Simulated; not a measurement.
# Simulated STM of Pd(110)-(1x2)-Cl, hollow site

What would an STM show on Pd(110)-(1x2)-Cl, hollow site at several biases?

Program: an electronic-structure code. Level of theory: plane-wave DFT, PBE-D3(BJ), built-in PAW, in the first sound run; inputs show where later runs differ. Results are calculated unless marked as measured.

Report form: the programs' logs are mostly left out.

### 1. Starting point

The cell holds 11 atoms: 10 Pd and 1 Cl. Cell: a = 7.780 Å, b = 2.751 Å, c = 23.106 Å, α = 90.0°, β = 90.0°, γ = 90.0°. Vacuum lies along c.

### 2. Relaxing the slab

The structure is relaxed first, because levels and dipoles at a surface follow the positions of the outer atoms.

input.yaml

```yaml
crystal:
  lattice:
    - [7.78, 0.0, 0.0]
    - [0.0, 2.7506453788, 0.0]
    - [0.0, 0.0, 23.106176284]
  atoms:
    - { symbol: Pd, position: [0.0, 0.0, 0.3678670108] }
    - { symbol: Pd, position: [0.5, 0.0, 0.3678670108] }
    - { symbol: Pd, position: [0.25, 0.5, 0.4273888751] }
    - { symbol: Pd, position: [0.75, 0.5, 0.4273888751] }
    - { symbol: Pd, position: [0.0, 0.0, 0.4869107394] }
    - { symbol: Pd, position: [0.5, 0.0, 0.4869107394] }
    - { symbol: Pd, position: [0.25, 0.5, 0.5464326037] }
    - { symbol: Pd, position: [0.75, 0.5, 0.5464326037] }
    - { symbol: Pd, position: [0.0, 0.0, 0.605954468] }
    - { symbol: Pd, position: [0.5, 0.0, 0.605954468] }
    - { symbol: Cl, position: [0.25, 0.5, 0.6321329892] }
kpoints:
  mp_grid: { grid: [4, 10, 1] }
hamiltonian:
  xc: pbe
  dispersion: d3bj
scf:
  occupations: { method: fermi_dirac, width: 0.1 }
  convergence: { dr2_threshold: 1.0e-08 }
efield:
  axis: 3
  dipole_correction: true
  ramp_position: 0.97
  ramp_width: 0.06
relax:
  f_tol: 0.015
  max_steps: 90
  constraints: [{ sites: [0, 1, 2, 3] }]
output:
  write_potential: true
  write_density: true
  volumetric_format: npy
```

On the command line:

```sh
dft run input.yaml --threads 4 --pin off --max-ram 6144MiB --backend cpu --events-out ev --progress --plain --runs-dir out
```

Run time: 2 min. Hardware: 4 threads of Intel Xeon Platinum 8488C (Sapphire Rapids), shared host; peak memory 1.8 GiB.

This run has no spin polarisation although its electron count is odd.

The steps of the relaxation:

```csv
step,energy less that of the first step (eV),largest force component (eV/Å)
1,0.0000,6.8626
2,-1.1087,1.6583
3,-1.3013,0.5151
4,-1.3386,0.1148
5,-1.3084,0.5464
6,-1.3491,0.0312
7,-1.3500,0.0079
```

Relaxation step 5 was tried and not accepted.

Forces are held to the 4 operations that the run works with; a distortion that breaks them can't arise in this run.

The atoms that moved most (Å):

```csv
atom,dx,dy,dz,length
Cl11,0.000,0.000,0.628,0.628
Pd8,0.000,0.000,0.146,0.146
Pd7,0.000,0.000,-0.063,0.063
Pd9,-0.007,0.000,0.055,0.055
Pd10,0.007,0.000,0.055,0.055
Pd6,0.052,0.000,0.014,0.054
Pd5,-0.052,0.000,0.014,0.054
```

This step gave:

| Item | Value |
| --- | --- |
| energy at zero smearing | -70809.3351 eV |
| work function, upper face | 5.214 eV |
| work function, lower face | 4.786 eV |
| dipole along the normal | -0.05065 e·Å |
| step between the vacuum levels | 0.4283 eV |

The relaxation took 7 steps and lowered the energy by 1.4 eV; the largest force on the free atoms ends at 0.0079 eV/Å.

The work function of the upper face is 5.21 eV.

### 3. Images and spectra

This step: plane-wave DFT, PBE-D3(BJ), built-in PAW; Tersoff-Hamann images.

In the Tersoff-Hamann model the current follows the density of the states between the Fermi level and the bias, at the tip's place. That density is a faint tail, so the mesh is dense, empty bands are added and converged tightly, and narrow windows give the spectrum.

input.yaml

```yaml
crystal:
  lattice:
    - [7.78, 0.0, 0.0]
    - [0.0, 2.7506453788, 0.0]
    - [0.0, 0.0, 23.106176284]
  atoms:
    - { symbol: Pd, position: [0.0, 0.0, 0.3678670108] }
    - { symbol: Pd, position: [0.5, 0.0, 0.3678670108] }
    - { symbol: Pd, position: [0.25, 0.5, 0.4273888751] }
    - { symbol: Pd, position: [0.75, 0.5, 0.4273888751] }
    - { symbol: Pd, position: [-0.0066627579, 0.0, 0.4875197008] }
    - { symbol: Pd, position: [0.5066627579, 0.0, 0.4875197008] }
    - { symbol: Pd, position: [0.25, 0.5, 0.5437145513] }
    - { symbol: Pd, position: [0.75, 0.5, 0.5527409418] }
    - { symbol: Pd, position: [-0.0008807562, 0.0, 0.6083333407] }
    - { symbol: Pd, position: [0.5008807562, 0.0, 0.6083333407] }
    - { symbol: Cl, position: [0.25, 0.5, 0.6593099486] }
kpoints:
  mp_grid: { grid: [8, 22, 1] }
hamiltonian:
  xc: pbe
  dispersion: d3bj
scf:
  occupations: { method: fermi_dirac, width: 0.05 }
  convergence: { dr2_threshold: 1.0e-09 }
  n_extra_bands: 23
efield:
  axis: 3
  dipole_correction: true
  ramp_position: 0.97
  ramp_width: 0.06
output:
  band_densities:
    - { e_range: [-0.2, 0] }
    - { e_range: [-0.7, 0] }
    - { e_range: [-1.5, 0] }
    - { e_range: [0, 0.2] }
    - { e_range: [0, 0.7] }
    - { e_range: [0, 1.5] }
    - { e_range: [-2.0, -1.8] }
    - { e_range: [-1.8, -1.6] }
    - { e_range: [-1.6, -1.4] }
    - { e_range: [-1.4, -1.2] }
    - { e_range: [-1.2, -1.0] }
    - { e_range: [-1.0, -0.8] }
    - { e_range: [-0.8, -0.6] }
    - { e_range: [-0.6, -0.4] }
    - { e_range: [-0.4, -0.2] }
    - { e_range: [0.2, 0.4] }
    - { e_range: [0.4, 0.6] }
    - { e_range: [0.6, 0.8] }
    - { e_range: [0.8, 1.0] }
    - { e_range: [1.0, 1.2] }
    - { e_range: [1.2, 1.4] }
    - { e_range: [1.4, 1.6] }
    - { e_range: [1.6, 1.8] }
    - { e_range: [1.8, 2.0] }
  band_residual_tolerance: 0.0001
  dos: { projected: true, e_range: [-5, 4] }
  write_potential: true
  write_density: true
  volumetric_format: npy
```

The job ended after 1.7 min (4 threads; peak memory 3.8 GiB).

This step gave:

- energy at zero smearing: -70809.2820 eV
- work function, upper face: 5.223 eV
- work function, lower face: 4.805 eV
- dipole along the normal: -0.04949 e·Å
- decay constant at -0.2 V: 1.305 Å⁻¹
- decay constant at -0.7 V: 1.319 Å⁻¹
- decay constant at -1.5 V: 1.349 Å⁻¹
- decay constant at +0.2 V: 1.291 Å⁻¹
- decay constant at +0.7 V: 1.212 Å⁻¹
- decay constant at +1.5 V: 1.138 Å⁻¹
- step between the vacuum levels: 0.4184 eV

Tip height over the top atom over a1 and a2. Constant current at the density 1.838e-05 e/Å^3, sample bias +0.7 V.

Values in Å, 12 rows by 16 columns, each cell a mean:
```
2.84 2.95 3.08 3.18 3.19 3.15 3.03 2.90 2.81 2.77 2.76 2.76 2.75 2.76 2.77 2.78
2.86 2.98 3.11 3.20 3.22 3.17 3.06 2.92 2.82 2.77 2.76 2.75 2.75 2.76 2.77 2.78
2.88 3.01 3.14 3.23 3.25 3.21 3.09 2.95 2.83 2.78 2.76 2.75 2.75 2.76 2.77 2.79
2.90 3.04 3.17 3.27 3.28 3.24 3.12 2.97 2.85 2.78 2.76 2.75 2.75 2.75 2.77 2.80
2.91 3.06 3.20 3.29 3.31 3.26 3.15 2.99 2.86 2.79 2.76 2.75 2.75 2.75 2.77 2.80
2.92 3.07 3.21 3.30 3.32 3.27 3.16 3.00 2.87 2.79 2.76 2.75 2.74 2.75 2.77 2.81
2.92 3.06 3.20 3.29 3.31 3.27 3.15 3.00 2.86 2.79 2.76 2.75 2.74 2.75 2.77 2.81
2.90 3.05 3.18 3.28 3.29 3.25 3.13 2.98 2.86 2.78 2.76 2.75 2.75 2.75 2.77 2.80
2.89 3.02 3.16 3.25 3.27 3.22 3.11 2.96 2.84 2.78 2.76 2.75 2.75 2.75 2.77 2.80
2.86 2.99 3.12 3.21 3.23 3.18 3.07 2.93 2.83 2.78 2.76 2.75 2.75 2.76 2.77 2.79
2.85 2.96 3.09 3.18 3.20 3.16 3.04 2.91 2.81 2.77 2.76 2.75 2.75 2.76 2.77 2.78
2.84 2.95 3.07 3.17 3.19 3.14 3.03 2.89 2.81 2.77 2.76 2.76 2.75 2.76 2.77 2.78
```
Columns: a1 from 0 to 0.963; rows upwards: a2 from 0 to 0.95.

Tip height over the top atom over a1 and a2. Constant current at the density 4.224e-07 e/Å^3, sample bias +1.5 V.

Values in Å, 12 rows by 16 columns, each cell a mean:
```
4.99 5.03 5.06 5.09 5.09 5.08 5.05 5.01 4.97 4.94 4.92 4.91 4.91 4.91 4.93 4.95
4.99 5.03 5.06 5.09 5.10 5.08 5.05 5.01 4.97 4.94 4.92 4.91 4.91 4.91 4.93 4.95
4.99 5.03 5.07 5.09 5.10 5.09 5.05 5.01 4.97 4.94 4.92 4.91 4.91 4.91 4.93 4.95
4.99 5.03 5.07 5.10 5.11 5.09 5.06 5.02 4.98 4.94 4.92 4.91 4.91 4.91 4.93 4.95
4.99 5.04 5.07 5.10 5.11 5.09 5.06 5.02 4.98 4.94 4.92 4.91 4.91 4.91 4.93 4.95
4.99 5.04 5.08 5.11 5.11 5.10 5.06 5.02 4.98 4.94 4.92 4.91 4.91 4.91 4.93 4.95
4.99 5.04 5.08 5.10 5.11 5.10 5.06 5.02 4.98 4.94 4.92 4.91 4.91 4.91 4.93 4.95
4.99 5.03 5.07 5.10 5.11 5.09 5.06 5.02 4.98 4.94 4.92 4.91 4.91 4.91 4.93 4.95
4.99 5.03 5.07 5.10 5.10 5.09 5.06 5.01 4.97 4.94 4.92 4.91 4.91 4.91 4.93 4.95
4.99 5.03 5.07 5.09 5.10 5.08 5.05 5.01 4.97 4.94 4.92 4.91 4.91 4.91 4.93 4.95
4.99 5.03 5.06 5.09 5.09 5.08 5.05 5.01 4.97 4.94 4.92 4.91 4.91 4.91 4.93 4.95
4.99 5.03 5.06 5.09 5.09 5.08 5.05 5.01 4.97 4.94 4.92 4.91 4.91 4.91 4.93 4.95
```
Columns: a1 from 0 to 0.963; rows upwards: a2 from 0 to 0.95.

Tip height over the top atom over a1 and a2. Constant current at the density 1.219e-07 e/Å^3, sample bias -0.7 V.

Values in Å, 12 rows by 16 columns, each cell a mean:
```
4.99 5.09 5.16 5.21 5.22 5.20 5.13 5.04 4.93 4.81 4.68 4.59 4.56 4.62 4.73 4.85
4.99 5.09 5.16 5.21 5.22 5.20 5.14 5.05 4.93 4.81 4.68 4.59 4.56 4.62 4.73 4.85
4.99 5.09 5.17 5.22 5.22 5.20 5.14 5.05 4.94 4.81 4.68 4.59 4.56 4.62 4.73 4.85
4.99 5.09 5.17 5.22 5.23 5.20 5.14 5.05 4.94 4.81 4.67 4.58 4.56 4.62 4.73 4.85
4.99 5.09 5.17 5.22 5.23 5.21 5.15 5.05 4.94 4.81 4.67 4.58 4.55 4.62 4.73 4.85
4.99 5.10 5.17 5.22 5.23 5.21 5.15 5.05 4.94 4.81 4.67 4.58 4.55 4.62 4.73 4.86
4.99 5.10 5.17 5.22 5.23 5.21 5.15 5.05 4.94 4.81 4.67 4.58 4.55 4.62 4.73 4.86
4.99 5.09 5.17 5.22 5.23 5.21 5.14 5.05 4.94 4.81 4.67 4.58 4.56 4.62 4.73 4.85
4.99 5.09 5.17 5.22 5.23 5.20 5.14 5.05 4.94 4.81 4.68 4.59 4.56 4.62 4.73 4.85
4.99 5.09 5.16 5.21 5.22 5.20 5.14 5.05 4.94 4.81 4.68 4.59 4.56 4.62 4.73 4.85
4.99 5.09 5.16 5.21 5.22 5.20 5.14 5.04 4.93 4.81 4.68 4.59 4.56 4.62 4.73 4.85
4.99 5.09 5.16 5.21 5.22 5.19 5.13 5.04 4.93 4.81 4.68 4.59 4.56 4.62 4.73 4.85
```
Columns: a1 from 0 to 0.963; rows upwards: a2 from 0 to 0.95.

Tip height over the top atom over a1 and a2. Constant current at the density 1.627e-07 e/Å^3, sample bias -1.5 V.

Values in Å, 12 rows by 16 columns, each cell a mean:
```
4.98 5.08 5.16 5.21 5.22 5.19 5.13 5.03 4.93 4.81 4.70 4.63 4.61 4.65 4.74 4.85
4.98 5.08 5.16 5.21 5.22 5.19 5.13 5.04 4.93 4.81 4.70 4.63 4.61 4.65 4.74 4.85
4.98 5.08 5.16 5.21 5.22 5.20 5.13 5.04 4.93 4.81 4.70 4.63 4.61 4.65 4.74 4.85
4.98 5.08 5.17 5.22 5.23 5.20 5.14 5.04 4.93 4.81 4.70 4.63 4.60 4.65 4.74 4.85
4.98 5.09 5.17 5.22 5.23 5.20 5.14 5.04 4.93 4.81 4.70 4.62 4.60 4.65 4.74 4.85
4.98 5.09 5.17 5.22 5.23 5.21 5.14 5.04 4.93 4.81 4.69 4.62 4.60 4.65 4.74 4.85
4.98 5.09 5.17 5.22 5.23 5.21 5.14 5.04 4.93 4.81 4.69 4.62 4.60 4.65 4.74 4.85
4.98 5.09 5.17 5.22 5.23 5.20 5.14 5.04 4.93 4.81 4.70 4.63 4.60 4.65 4.74 4.85
4.98 5.08 5.16 5.22 5.23 5.20 5.13 5.04 4.93 4.81 4.70 4.63 4.61 4.65 4.74 4.85
4.98 5.08 5.16 5.21 5.22 5.20 5.13 5.04 4.93 4.81 4.70 4.63 4.61 4.65 4.74 4.85
4.98 5.08 5.16 5.21 5.22 5.19 5.13 5.04 4.93 4.81 4.70 4.63 4.61 4.65 4.74 4.85
4.98 5.08 5.16 5.21 5.22 5.19 5.13 5.03 4.93 4.81 4.70 4.63 4.61 4.65 4.74 4.85
```
Columns: a1 from 0 to 0.963; rows upwards: a2 from 0 to 0.95.

Density over a1 and a2. Constant height 5 Å over the top atom, sample bias +1.5 V.

Ten even steps from '_' (3.42 × 1e-7 e/Å³) to '@' (5.50 × 1e-7 e/Å³):
```
::--++**##%%%%%%%%##**++==--::....________________..::
::--++**##%%%%%%%%##**++==--::....________________..::
::--++**##%%%%%%%%##**++==--::....________________..::
::==++**##%%@@@@%%%%##++==--::....________________..::
--==++**##%%@@@@%%%%##++==--::....________________..::
--==++**##%%@@@@@@%%##**==--::....________________..::
--==++**##%%@@@@@@%%##**==--::....________________..::
--==++**%%@@@@@@@@%%##**==--::....________________..::
--==++**%%@@@@@@@@%%##**==--::....________________..::
--==++**%%@@@@@@@@%%##**==--::....________________..::
--==++**%%@@@@@@@@%%##**==--::....________________..::
--==++**%%@@@@@@@@%%##**==--::....________________..::
--==++**##%%@@@@@@%%##**==--::....________________..::
--==++**##%%@@@@@@%%##**==--::....________________..::
--==++**##%%@@@@%%%%##++==--::....________________..::
::==++**##%%@@@@%%%%##++==--::....________________..::
::--++**##%%%%%%%%##**++==--::....________________..::
::--++**##%%%%%%%%##**++==--::....________________..::
::--++**##%%%%%%%%##**++==--::....________________..::
::--++**##%%%%%%%%##**++==--::....________________..::
```
Columns: a1 from 0 to 0.963; rows upwards: a2 from 0 to 0.95.

Local density of states 4 A over the top atom against energy, zero at the Fermi level; values in e/(Å³ eV):

```csv
energy (eV),mean over the cell,over Cl (atom 11),over Pd (atom 9)
-1.90,6.6e-7,1.8e-6,4.4e-7
-1.70,4.9e-7,1.3e-6,3.4e-7
-1.50,5.4e-7,1.2e-6,4.3e-7
-1.30,1.1e-6,2.8e-6,7.4e-7
-1.10,8.0e-7,1.8e-6,5.8e-7
-0.90,9.2e-7,1.8e-6,6.9e-7
-0.70,8.3e-7,1.7e-6,6.5e-7
-0.50,2.1e-6,3.6e-6,1.9e-6
-0.30,2.1e-6,3.8e-6,2.0e-6
-0.10,3.7e-6,9.8e-6,2.6e-6
0.10,2.2e-6,6.0e-6,1.5e-6
0.30,1.6e-6,4.2e-6,9.7e-7
0.50,2.3e-6,2.5e-6,2.1e-6
0.70,3.6e-6,3.2e-6,3.5e-6
0.90,2.1e-6,2.3e-6,2.1e-6
1.10,2.4e-6,2.9e-6,2.3e-6
1.30,4.6e-6,7.2e-6,4.5e-6
1.50,2.1e-6,2.8e-6,2.0e-6
1.70,5.4e-6,9.6e-6,5.0e-6
1.90,6.1e-6,1.2e-5,5.6e-6
```

States from 0 to 0.7 eV. The planar mean of the window's density by height over the top atom:

```csv
height over the top atom (Å),planar mean of the window's density (e/Å³)
1.50,7.5e-4
1.75,4.0e-4
2.00,2.1e-4
2.25,1.2e-4
2.50,6.2e-5
2.75,3.4e-5
3.00,1.8e-5
3.25,1.0e-5
3.50,5.4e-6
3.75,2.9e-6
4.00,1.6e-6
4.25,8.8e-7
4.50,4.8e-7
4.75,2.6e-7
5.00,1.5e-7
5.25,8.0e-8
5.50,4.5e-8
5.75,2.5e-8
6.00,1.4e-8
6.25,8.1e-9
6.50,4.8e-9
```

Projected DOS per atom over height of the atomic layer and energy from the Fermi level. Layers: Pd2 Pd2 Pd2 Pd2 Pd2 Cl from below.

Ten even steps from '_' (0.01 states/eV) to '@' (3.15 states/eV), each cell a mean:
```
____________
____________
____________
____________
____________
____________
____________
____________
__________..
++++++++==::
@@##**##%%::
%%++==**##..
%%++**==%%..
@@--==--%%..
##++++++##::
##**##**##..
++**++%%**::
++##==##==..
::++====--..
::**##++::..
..++%%++..::
__::----..==
```
Columns: height of the atomic layer (Å) from 8.5 to 15.2 (not evenly spaced); rows upwards: energy from the Fermi level (eV) from -4.97 to 3.92.

Band density in the ca plane at fractional y = 0.500, with atoms of Pd and Cl within 0.2 Å of it.

Ten steps, logarithmic in the rise over the least value, from '0' (0.00 Å⁻³) to '9' (0.42 Å⁻³), each cell a mean:
```
00011100000011000001110000000000000000000000
00011001111000011110000000000000000000000000
00000013444200134443100000000000000000000000
00000126777410368785200000000000000000000000
00000136898520368986200000000000000000000000
00000136898520368986200000000000000000000000
00000126777410368775200000000000000000000000
00000013444200134442100000000000000000000000
00011001111000011110000000000000000000000000
00011110000011000001110000000000000000000000
00111110000011000001110000000000000000000000
00011100000000000000110000000000000000000000
00011101232100123321000121100000000000000000
00001124565311466653003443210000000000000000
00001136888522699985125544421000000000000000
00001247898623699985136535421000000000000000
00001136888522689985125544321000000000000000
00001124565311466653003443210000000000000000
00011101232100123321000121100000000000000000
00011100000000000000110000000000000000000000
00111110000011000001110000000000000000000000
```
Columns run along c (16.0 Å, from fractional 0.29 to 0.98 of the cell), rows up along a (7.8 Å). Atoms in or near the plane, at fractional coordinates: Pd at (0.43, 0.25), Pd at (0.43, 0.75), Pd at (0.54, 0.25), Pd at (0.55, 0.75), Cl at (0.66, 0.25).

Band density in the ca plane at fractional y = 0.500, with atoms of Pd and Cl within 0.2 Å of it.

Ten steps, logarithmic in the rise over the least value, from '0' (0.0 Å⁻³) to '9' (1.3 Å⁻³), each cell a mean:
```
00111111000011100001111100000000000000000000
00111111121100111110111000000000000000000000
00011113454210134542100000000000000000000000
00000135787410357775200000000000000000000000
00000147898621379986310000000000000000000000
00000147898621379986310000000000000000000000
00000135787410357775200000000000000000000000
00011112454200134432100000000000000000000000
00111111111111011110111000000000000000000000
00111111000011100001111000000000000000000000
00111111000011100001111000000000000000000000
00111110010011001000110000000000000000000000
00111111333100123321000111100000000000000000
00011124676311357652002333210000000000000000
00001246898622689974114444310000000000000000
00001247999622699985224434310000000000000000
00001246898522589974114444310000000000000000
00011124676311367652002333210000000000000000
00111111332100123321000111100000000000000000
00111110010011001000110000000000000000000000
00111111000011100001111000000000000000000000
```
Columns run along c (16.0 Å, from fractional 0.29 to 0.98 of the cell), rows up along a (7.8 Å). Atoms in or near the plane, at fractional coordinates: Pd at (0.43, 0.25), Pd at (0.43, 0.75), Pd at (0.54, 0.25), Pd at (0.55, 0.75), Cl at (0.66, 0.25).

Band density in the ca plane at fractional y = 0.500, with atoms of Pd and Cl within 0.2 Å of it.

Values in Å⁻³, 11 rows by 16 columns, each cell a mean:
```
0.0 0.0 0.0 0.0 0.0 0.0 0.0 0.0 0.0 0.0 0.0 0.0 0.0 0.0 0.0 0.0
0.0 0.0 0.1 0.5 0.1 0.1 0.5 0.0 0.0 0.0 0.0 0.0 0.0 0.0 0.0 0.0
0.0 0.0 0.5 1.6 0.2 0.6 1.5 0.2 0.0 0.0 0.0 0.0 0.0 0.0 0.0 0.0
0.0 0.0 0.2 0.8 0.1 0.2 0.7 0.1 0.0 0.0 0.0 0.0 0.0 0.0 0.0 0.0
0.0 0.0 0.0 0.1 0.0 0.0 0.0 0.0 0.0 0.0 0.0 0.0 0.0 0.0 0.0 0.0
0.0 0.1 0.0 0.0 0.0 0.0 0.0 0.0 0.0 0.0 0.0 0.0 0.0 0.0 0.0 0.0
0.0 0.0 0.0 0.1 0.0 0.1 0.1 0.0 0.0 0.0 0.0 0.0 0.0 0.0 0.0 0.0
0.0 0.0 0.2 1.1 0.1 0.6 1.0 0.0 0.1 0.1 0.0 0.0 0.0 0.0 0.0 0.0
0.0 0.0 0.3 1.3 0.1 0.8 1.2 0.1 0.1 0.1 0.0 0.0 0.0 0.0 0.0 0.0
0.0 0.0 0.1 0.2 0.0 0.1 0.2 0.0 0.0 0.0 0.0 0.0 0.0 0.0 0.0 0.0
0.0 0.1 0.0 0.0 0.0 0.0 0.0 0.0 0.0 0.0 0.0 0.0 0.0 0.0 0.0 0.0
```
Columns run along c (16.0 Å, from fractional 0.29 to 0.98 of the cell), rows up along a (7.8 Å). Atoms in or near the plane, at fractional coordinates: Pd at (0.43, 0.25), Pd at (0.43, 0.75), Pd at (0.54, 0.25), Pd at (0.55, 0.75), Cl at (0.66, 0.25).

By hand: a state at energy E under a flat barrier decays with κ = 0.512 √(barrier in eV) Å⁻¹. For the window at +0.2 V the mean barrier is 5.22 − (+0.10) = 5.12 eV, so κ = 1.16 Å⁻¹ for states at the zone centre; the fit gives 1.29 Å⁻¹. It is larger, as for states with momentum along the surface, which decay faster.

Over the biases and setpoints the corrugation runs from 0.21 to 1.6 Å.

[end of part 1 of 2]

[Logs are printed without paths, hosts, clocks, repeated set-up lines and the standing remarks that a program may print on its own settings, such as how far it seeks lower states.]

[Hosts, paths, dates, database ids (printed as entryN), source tags and the programs' standing remarks are cut or masked in the printed files.]
